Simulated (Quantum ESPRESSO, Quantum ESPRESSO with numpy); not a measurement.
# AlGaAs2 ([001] superlattice of 1 + 1 monolayers, cell built by hand): band edges, effective masses and transport, part 2 of 2

Wanted: the gap, valleys, effective masses and constant-relaxation-time transport of AlGaAs2 ([001] superlattice of 1 + 1 monolayers, cell built by hand).

Quantum ESPRESSO 7.5; DFT PBEsol, scalar-relativistic, plane waves, GBRV ultrasoft pseudopotentials.

So far. Step 6 (Bands along a path): On this path the gap is direct, 1.00 eV, with the valence top at Γ and the conduction bottom at Γ. Step 7 (Effective masses): The refined gap is 1.005 eV, within a few meV of the value on the ground-state mesh.

The structure was built from a prototype and need not be the compound's stable phase.

**8. Transport from the interpolated bands (continued)**

Rigid bands, constant relaxation time; rows that the mesh does not resolve are left out; y agrees with x. Transport, by row, the first 40 of 43 rows:

```csv
T (K),"doping (cm^-3, + holes)",mu - E_VBM (eV),S x (uV/K),S z (uV/K),sigma/tau x (1/(Ω m s)),sigma/tau z (1/(Ω m s)),kappa_e/tau x (W/(m K s)),kappa_e/tau z (W/(m K s)),S² sigma/tau x (W/(m K² s)),S² sigma/tau z (W/(m K² s)),"R_H, B along z (cm³/C)",Lorenz number (1e-8 V²/K²),conductivity mass (m_e),minority/majority carriers,mean S with tau ~ 1/DOS (uV/K)
300,-1.00e21,1.522,-36.5,-40.4,9.06e19,7.10e19,6.69e14,5.23e14,1.21e11,1.16e11,-0.00451,2.46,0.335,1.00e-27,-12.6
300,-3.00e20,1.365,-42.9,-53.3,3.80e19,2.52e19,2.89e14,2.05e14,6.97e10,7.17e10,-0.0167,2.58,0.251,1.40e-24,28.9
300,-1.00e20,1.23,-53.8,-44.8,1.65e19,1.17e19,1.17e14,8.33e13,4.76e10,2.34e10,-0.0528,2.37,0.19,7.90e-22,-12
300,1.00e17,0.1526,754.6,738.9,5.33e15,5.02e15,3.45e10,3.49e10,3.03e9,2.74e9,40.7,2.21,0.539,1.50e-13,673.9
300,1.00e18,0.0928,556.4,540.9,5.33e16,5.01e16,3.45e11,3.49e11,1.65e10,1.47e10,4.08,2.21,0.539,1.50e-15,475.9
300,3.00e18,0.064,462.2,447.2,1.60e17,1.50e17,1.04e12,1.05e12,3.42e10,3.00e10,1.36,2.21,0.539,1.60e-16,382.2
300,1.00e19,0.0313,360.2,346.9,5.38e17,4.98e17,3.47e12,3.47e12,6.98e10,5.99e10,0.411,2.21,0.537,1.40e-17,281.7
300,3.00e19,-0.0014,270.4,261.1,1.64e18,1.48e18,1.05e13,1.03e13,1.20e11,1.01e11,0.14,2.19,0.533,1.30e-18,196.6
300,1.00e20,-0.0457,180.3,179.3,5.65e18,4.91e18,3.53e13,3.30e13,1.84e11,1.58e11,0.0452,2.13,0.521,7.00e-20,124.1
300,3.00e20,-0.1048,106.5,111,1.77e19,1.55e19,1.09e14,9.89e13,2.01e11,1.91e11,0.0164,2.08,0.499,2.40e-21,79.8
300,1.00e21,-0.2288,45.1,47.6,5.78e19,5.42e19,3.99e14,3.72e14,1.18e11,1.23e11,0.00483,2.3,0.498,5.80e-24,30.5
600,-1.00e21,1.51,-69.3,-77.9,9.02e19,7.09e19,1.32e15,1.03e15,4.33e11,4.30e11,-0.00453,2.43,0.336,2.50e-14,-13.7
600,-3.00e20,1.339,-88.6,-97.9,3.61e19,2.52e19,5.66e14,4.29e14,2.83e11,2.41e11,-0.0172,2.67,0.261,2.30e-12,13.3
600,-1.00e20,1.206,-112,-106.1,1.53e19,1.08e19,2.29e14,1.74e14,1.92e11,1.22e11,-0.0544,2.54,0.204,9.00e-11,-30.5
600,-3.00e19,1.089,-171.6,-161.2,5.25e18,4.02e18,7.10e13,5.33e13,1.55e11,1.04e11,-0.19,2.24,0.175,2.90e-9,-96.8
600,-1.00e19,1.011,-249.3,-239.1,1.85e18,1.45e18,2.36e13,1.77e13,1.15e11,8.31e10,-0.58,2.1,0.164,3.90e-8,-174.5
600,-3.00e18,0.9405,-346.3,-336.4,5.66e17,4.50e17,7.05e12,5.27e12,6.79e10,5.10e10,-1.95,2.04,0.16,5.10e-7,-271
600,-1.00e18,0.8812,-438.9,-429.2,1.90e17,1.52e17,2.35e12,1.76e12,3.66e10,2.79e10,-5.87,2.02,0.159,4.80e-6,-363.4
600,-1.00e17,0.761,-636,-626.4,1.91e16,1.52e16,2.42e11,1.82e11,7.71e9,5.98e9,-58.7,2.08,0.159,4.90e-4,-560.7
600,1.00e17,0.3669,844.6,846.3,5.70e15,5.12e15,8.83e10,8.02e10,4.07e9,3.67e9,46,2.59,0.512,4.90e-4,754.5
600,1.00e18,0.2478,649.7,651.1,5.69e16,5.12e16,6.27e11,5.99e11,2.40e10,2.17e10,4.65,1.87,0.512,4.90e-6,590
600,3.00e18,0.1907,555.2,556.6,1.71e17,1.54e17,1.87e12,1.79e12,5.27e10,4.75e10,1.55,1.86,0.512,5.40e-7,496
600,1.00e19,0.1276,451.8,453.4,5.70e17,5.12e17,6.25e12,5.97e12,1.16e11,1.05e11,0.466,1.86,0.512,4.80e-8,393.5
600,3.00e19,0.0682,358.1,360.3,1.72e18,1.54e18,1.88e13,1.79e13,2.20e11,2.00e11,0.156,1.86,0.511,5.10e-9,302.1
600,1.00e20,-0.0027,257.4,261.1,5.76e18,5.15e18,6.35e13,5.95e13,3.82e11,3.51e11,0.0474,1.86,0.507,3.90e-10,208.6
600,3.00e20,-0.0827,169.9,174.9,1.74e19,1.57e19,1.98e14,1.83e14,5.03e11,4.82e11,0.0161,1.9,0.501,2.70e-11,133.5
600,1.00e21,-0.2199,88.6,91.7,5.66e19,5.31e19,7.27e14,6.82e14,4.44e11,4.47e11,0.00482,2.14,0.508,5.80e-13,60.7
900,-1.00e21,1.49,-99.9,-110.3,8.87e19,7.03e19,1.93e15,1.52e15,8.85e11,8.56e11,-0.00457,2.42,0.341,1.10e-9,-13.3
900,-3.00e20,1.304,-132.9,-143.7,3.39e19,2.46e19,8.01e14,6.31e14,5.99e11,5.08e11,-0.0175,2.68,0.274,4.00e-8,-10.7
900,-1.00e20,1.163,-173.1,-173.7,1.37e19,9.92e18,3.22e14,2.58e14,4.10e11,2.99e11,-0.0558,2.69,0.227,7.40e-7,-63
900,-3.00e19,1.035,-244.8,-239.4,4.60e18,3.43e18,1.03e14,8.24e13,2.75e11,1.97e11,-0.192,2.54,0.201,1.30e-5,-143.4
900,-1.00e19,0.9374,-327.9,-320.9,1.60e18,1.21e18,3.50e13,2.79e13,1.72e11,1.25e11,-0.583,2.47,0.192,1.30e-4,-229.1
900,-3.00e18,0.8392,-426.3,-418.8,4.87e17,3.71e17,1.11e13,8.91e12,8.85e10,6.51e10,-1.95,2.57,0.189,0.0016,-329.1
900,-1.00e18,0.7536,-511.6,-502.6,1.66e17,1.27e17,5.41e12,4.51e12,4.34e10,3.21e10,-5.72,3.71,0.187,0.014,-420.9
900,-1.00e17,0.6195,-453,-411.1,3.42e16,2.68e16,9.74e12,8.57e12,7.02e9,4.54e9,-23.1,32.7,-,0.45,-545.2
900,1.00e17,0.5573,-44.2,31.2,2.36e16,1.96e16,1.35e13,1.14e13,46200000,19100000,-17.8,63.9,-,0.45,-525.4
900,1.00e18,0.4237,635.4,649.7,6.01e16,5.45e16,6.12e12,4.86e12,2.43e10,2.30e10,3.69,10.9,0.491,0.014,256.9
900,3.00e18,0.3393,597.1,602.7,1.72e17,1.57e17,4.55e12,3.98e12,6.13e10,5.69e10,1.54,2.91,0.508,0.0016,495.1
900,1.00e19,0.2454,500.3,504.9,5.70e17,5.20e17,9.67e12,9.07e12,1.43e11,1.32e11,0.474,1.9,0.51,1.50e-4,445
900,3.00e19,0.1582,406.7,411.3,1.71e18,1.56e18,2.76e13,2.61e13,2.83e11,2.64e11,0.159,1.82,0.51,1.60e-5,356.6
```

Mean of the diagonal. Seebeck coefficient against p-type doping:

```csv
p-type doping (cm^-3),300 K (μV/K),600 K (μV/K),900 K (μV/K)
1.0e17,749,845,-19.1
1.0e18,551,650,640
3.0e18,457,556,599
1.0e19,356,452,502
3.0e19,267,359,408
1.0e20,180,259,306
3.0e20,108,172,216
1.0e21,45.9,89.6,127
```

Table of density of states by energy, zero at the valence-band maximum; read off at these points:

```csv
energy (eV),density of states (states/eV/cell)
-1.40,2.75
-1.28,2.95
-1.20,2.77
-1.00,2.66
-0.80,1.73
-0.60,1.28
-0.40,0.959
-0.20,0.598
0.00,0.029
0.20,0
0.40,0
0.60,0
0.80,0
1.00,0
1.20,0.0430
1.40,0.378
1.60,0.691
1.80,1.10
2.00,1.51
2.20,1.84
2.40,2.46
```

The hot, lightly doped rows show conduction by both carriers. Its onset is set by the gap, which a semilocal level does not get right.

Settings: bands on 14×14×10 points, 1379 star functions (5 a point), sums on 81×81×60; no shift of the gap.

The thermal density-of-states mass of electrons, 0.25 mₑ, differs from 0.079 mₑ from the curvature and the valley count: further valleys within a few kT add their states.

**9. Results**

- gap: 1.005 eV, direct
- valence-band maximum: Γ
- conduction-band minimum: Γ
- electron masses (mₑ): 0.068, 0.068, 0.106
- hole masses along [100], from the top branch down (mₑ): 3.23, 0.0574, 0.455
- hole masses along [001], from the top branch down (mₑ): 0.403, 0.403, 0.0728
- Seebeck coefficient at 300 K, p-type 1e19 cm⁻³ (x, y, z): 360, 360, 347 µV/K

What this shows: AlGaAs2 ([001] superlattice of 1 + 1 monolayers, cell built by hand) has a direct gap of 1.01 eV at this level, from Γ to Γ, with conductivity masses of 0.077 mₑ (from the curvature) for electrons and 0.54 mₑ (thermal average) for holes. The conduction valley is anisotropic: its heaviest mass is 1.6 times its lightest. It turns non-parabolic quickly (1.5 per eV), so the mass rises with filling. A second conduction valley lies only 0.007 eV higher, about kT at 300 K or less and within the error of the functional, so it shares the electrons and the place of the minimum is not settled. The valence top is 2-fold degenerate, so holes have several branches whose masses depend on direction. At 1e20 cm⁻³ and 300 K the power factor over τ is larger for holes, by a factor of 4.4; equal relaxation times are assumed, which favours heavy bands. At low doping and high temperature, carriers excited across this gap cut the Seebeck coefficient and raise the Lorenz number. Between 1e17 and 1e18 cm⁻³ the Seebeck coefficient of holes falls by 198 µV/K, the (k/e) ln 10 = 198 µV/K a decade of a non-degenerate gas. At 300 K and 1e18 cm⁻³ the holes give a Lorenz number of 2.21e-8 V²/K², against 1.86e-8 for one parabolic band: non-parabolic or further bands raise it, and so does an edge that the interpolation resolves poorly, so the value is rough. Semilocal functionals usually give gaps that are too small, and light masses that are too light along with them. Spin–orbit coupling is left out, which can shift and split bands of the heavier elements. The cell was built by hand with ideal stacking and relaxed free-standing, without a substrate.

Wall times in the study that this comes from, which may hold more runs than are used here (Quantum ESPRESSO's pw.x, PBEsol, AlGaAs2, 4 atoms, cutoff 45 Ry), all on 4 MPI ranks of Arm Neoverse N1, shared host:

| run | k-mesh | dense mesh | runs | wall time |
| --- | --- | --- | --- | --- |
| SCF | 4×4×4 | – | 1 | 14 s |
| cell relaxation | 6×6×4 | – | 1 | 2.6 min |
| SCF | 6×6×4 | – | 1 | 27 s |
| states at fixed density | 14×14×10 | 14×14×10 | 1 | 2.8 min |
| bands at fixed density | – | – | 2 | 47 s to 2.1 min each |

Each time is that of one step. Some steps read the files of earlier runs, which need not all be listed here.

[Launcher and loader lines and one remark on files are left out of these logs.]

[Logs are printed without paths, hosts, clocks, repeated set-up lines and the standing remarks that a program may print on its own settings, such as how far it seeks lower states.]

[Hosts, paths, dates, database ids (printed as entryN), source tags and the programs' standing remarks are cut or masked in the printed files.]
